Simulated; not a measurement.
# Calculated records

## Relaxing diamond-structure Si, size series (216 atoms)

The cell holds 216 atoms: 216 Si. Cell: a = 16.213 Å, b = 16.213 Å, c = 16.213 Å, α = 90.0°, β = 90.0°, γ = 90.0°. It derives from Si (diamond-structure), repeated 3×3×3. diamond-structure Si (a = 5.431 A), 3 x 3 x 3 conventional cells; every coordinate displaced by a Gaussian of 0.05 A; then relaxed.

```yaml
method: Kohn-Sham DFT, LDA, PAW (set soft_2), plane waves
program: unnamed code
settings_of_one_run: cutoff 420 eV, 1×1×1 k-mesh, fixed occupations
cost: 4 runs, 2.2 min in all on 8 threads of AMD EPYC 9R45, shared host (the runs of this entry)
notes: One k-point samples the zone, so gaps and level spacings can miss the band edges. Only the Γ point is sampled, in a cell whose shortest periodic width is 16 Å.
energy_change_in_the_relaxation: -49.56 meV/atom
r_m_s_displacement: 0.086 Å
largest_displacement: 0.173 Å
free_energy_per_atom: -608.6321 eV/atom
density: 2.364 g/cm³
pressure: -0.001089 GPa
r_m_s_force_component: 0.00085 eV/Å
spacing_of_highest_filled_and_lowest_empty_level: 0.5708 eV
wall_time_of_the_4_dft_runs: 2.2 min
```

Relaxation lowers the energy by 49.6 meV/atom and moves atoms by 0.086 Å r.m.s.; the r.m.s. force component goes from 0.79 to 8.5e-4 eV/Å, the pressure goes from -0.81 to -0.0011 GPa, and the gap from 0.354 to 0.571 eV. Displacements are taken in the final cell, so they leave out its strain. By the final cutoffs no bond was broken or made. The r.m.s. move is of the size of the random displacements put into the start (0.087 Å r.m.s. in three dimensions). The cell shrank by 1.5 % in volume.

[Logs are printed without paths, hosts, clocks, repeated set-up lines and the standing remarks that a program may print on its own settings, such as how far it seeks lower states.]

[Hosts, paths, dates, database ids (printed as entryN), source tags and the programs' standing remarks are cut or masked in the printed files.]
